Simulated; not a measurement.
# Calculated records

**BiB (model cell, started as wurtzite): from the cell to its phonons**

The structure is hexagonal, space group P6_3mc (No. 186). The conventional cell has a = 3.865 Å, b = 3.865 Å, c = 6.376 Å, α = 90.00°, β = 90.00°, γ = 120.00°. B has 4 Bi at 2.37 to 2.39 Å nearest. Nearest to Bi lie 4 B at 2.37 to 2.39 Å. Farther neighbours are not listed.

```xyz
4
Lattice="3.8650 0.0000 0.0000 -1.9325 3.3472 0.0000 0.0000 0.0000 6.3759" Properties=species:S:1:pos:R:3 pbc="T T T"
B     0.0000    2.2315    0.0014
B     1.9325    1.1157    3.1894
Bi    0.0000    2.2315    2.3895
Bi    1.9325    1.1157    5.5775
```

```
method                                                  : DFT r2SCAN, scalar-relativistic, plane waves, PAW
program                                                 : unnamed code
settings of one run                                     : cutoff 500 eV, 10×10×6 k-mesh, 2×2×1 q-mesh, Gaussian occupations, smearing width 0.01 eV
cost                                                    : 2 runs, 18 min in all on 4 threads of Arm Neoverse N1, shared host (the runs of this entry)
notes                                                   : The structure was built from a prototype and need not be the compound’s stable phase. The program’s warnings: phonon interpolation lacks dipole term. The q mesh is too sparse to interpolate, so only the solved wavevectors are given. Where the field response was not run the interpolation lacks the dipole term, so the LO-TO splitting is missing from branches, density of states and sums. Spin-orbit coupling is left out, which can matter for the heavy elements here. The starting cell was built on a prototype and not taken from a measurement, so the phase need not exist. These are harmonic frequencies at zero temperature: anharmonic shifts, linewidths and thermal expansion are left out.
space group (within 0.01 Å)                             : P6_3mc
volume per atom                                         : 20.6 Å³
gap on the k-mesh                                       : 0.198 eV
highest optical mode at the zone centre (no LO-TO term) : 552 cm⁻¹
lowest optical zone-centre mode                         : 59.8 cm⁻¹
lowest mode on the q mesh (acoustic modes at Γ apart)   : 60.0 cm⁻¹
imaginary modes on the 2×2×1 q mesh                     : none
```

The structure is a minimum as far as tested: no mode is imaginary at the 2 irreducible wavevectors of the 2×2×1 mesh, and the softest away from the acoustic zeros lies at 60 cm⁻¹. Without the field, the optical modes at Γ span 60 to 552 cm⁻¹.

[Logs are printed without paths, hosts, clocks, repeated set-up lines and the standing remarks that a program may print on its own settings, such as how far it seeks lower states.]

[Hosts, paths, dates, database ids (printed as entryN), source tags and the programs' standing remarks are cut or masked in the printed files.]
